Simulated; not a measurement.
Entries from a set of simulations; values are calculated unless marked as measured.

```json
{"subject": "BiB (model cell, started as wurtzite): the cell at rest", "lattice_ang": [[3.865, 0.0, 0.0], [-1.9325, 3.3472, -0.0], [0.0, 0.0, 6.3759]], "atoms": [["B", 0.3333, 0.6667, 0.0002], ["B", 0.6667, 0.3333, 0.5002], ["Bi", 0.3333, 0.6667, 0.3748], ["Bi", 0.6667, 0.3333, 0.8748]], "method": "DFT r2SCAN, scalar-relativistic, plane waves, PAW", "program": "unnamed code", "settings_of_one_run": "cutoff 500 eV, 9×9×6 k-mesh, Gaussian occupations, smearing width 0.01 eV", "cost": "4 runs, 2.2 min in all on 4 threads of Arm Neoverse N1, shared host (the runs of this entry)", "notes": "The structure was built from a prototype and need not be the compound’s stable phase. Spin-orbit coupling is left out, which can matter for the heavy elements here. The starting cell was built on a prototype and not taken from a measurement, so the phase need not exist.", "results": {"space_group_after_relaxation_within_0p01_a": "P6_3mc", "lattice_constant_a": "3.865 Å", "lattice_constant_b": "3.865 Å", "lattice_constant_c": "6.376 Å", "volume_per_atom": "20.6 Å³", "gap_on_the_k_mesh": "0.198 eV"}}
```

[Logs are printed without paths, hosts, clocks, repeated set-up lines and the standing remarks that a program may print on its own settings, such as how far it seeks lower states.]

[Hosts, paths, dates, database ids (printed as entryN), source tags and the programs' standing remarks are cut or masked in the printed files.]
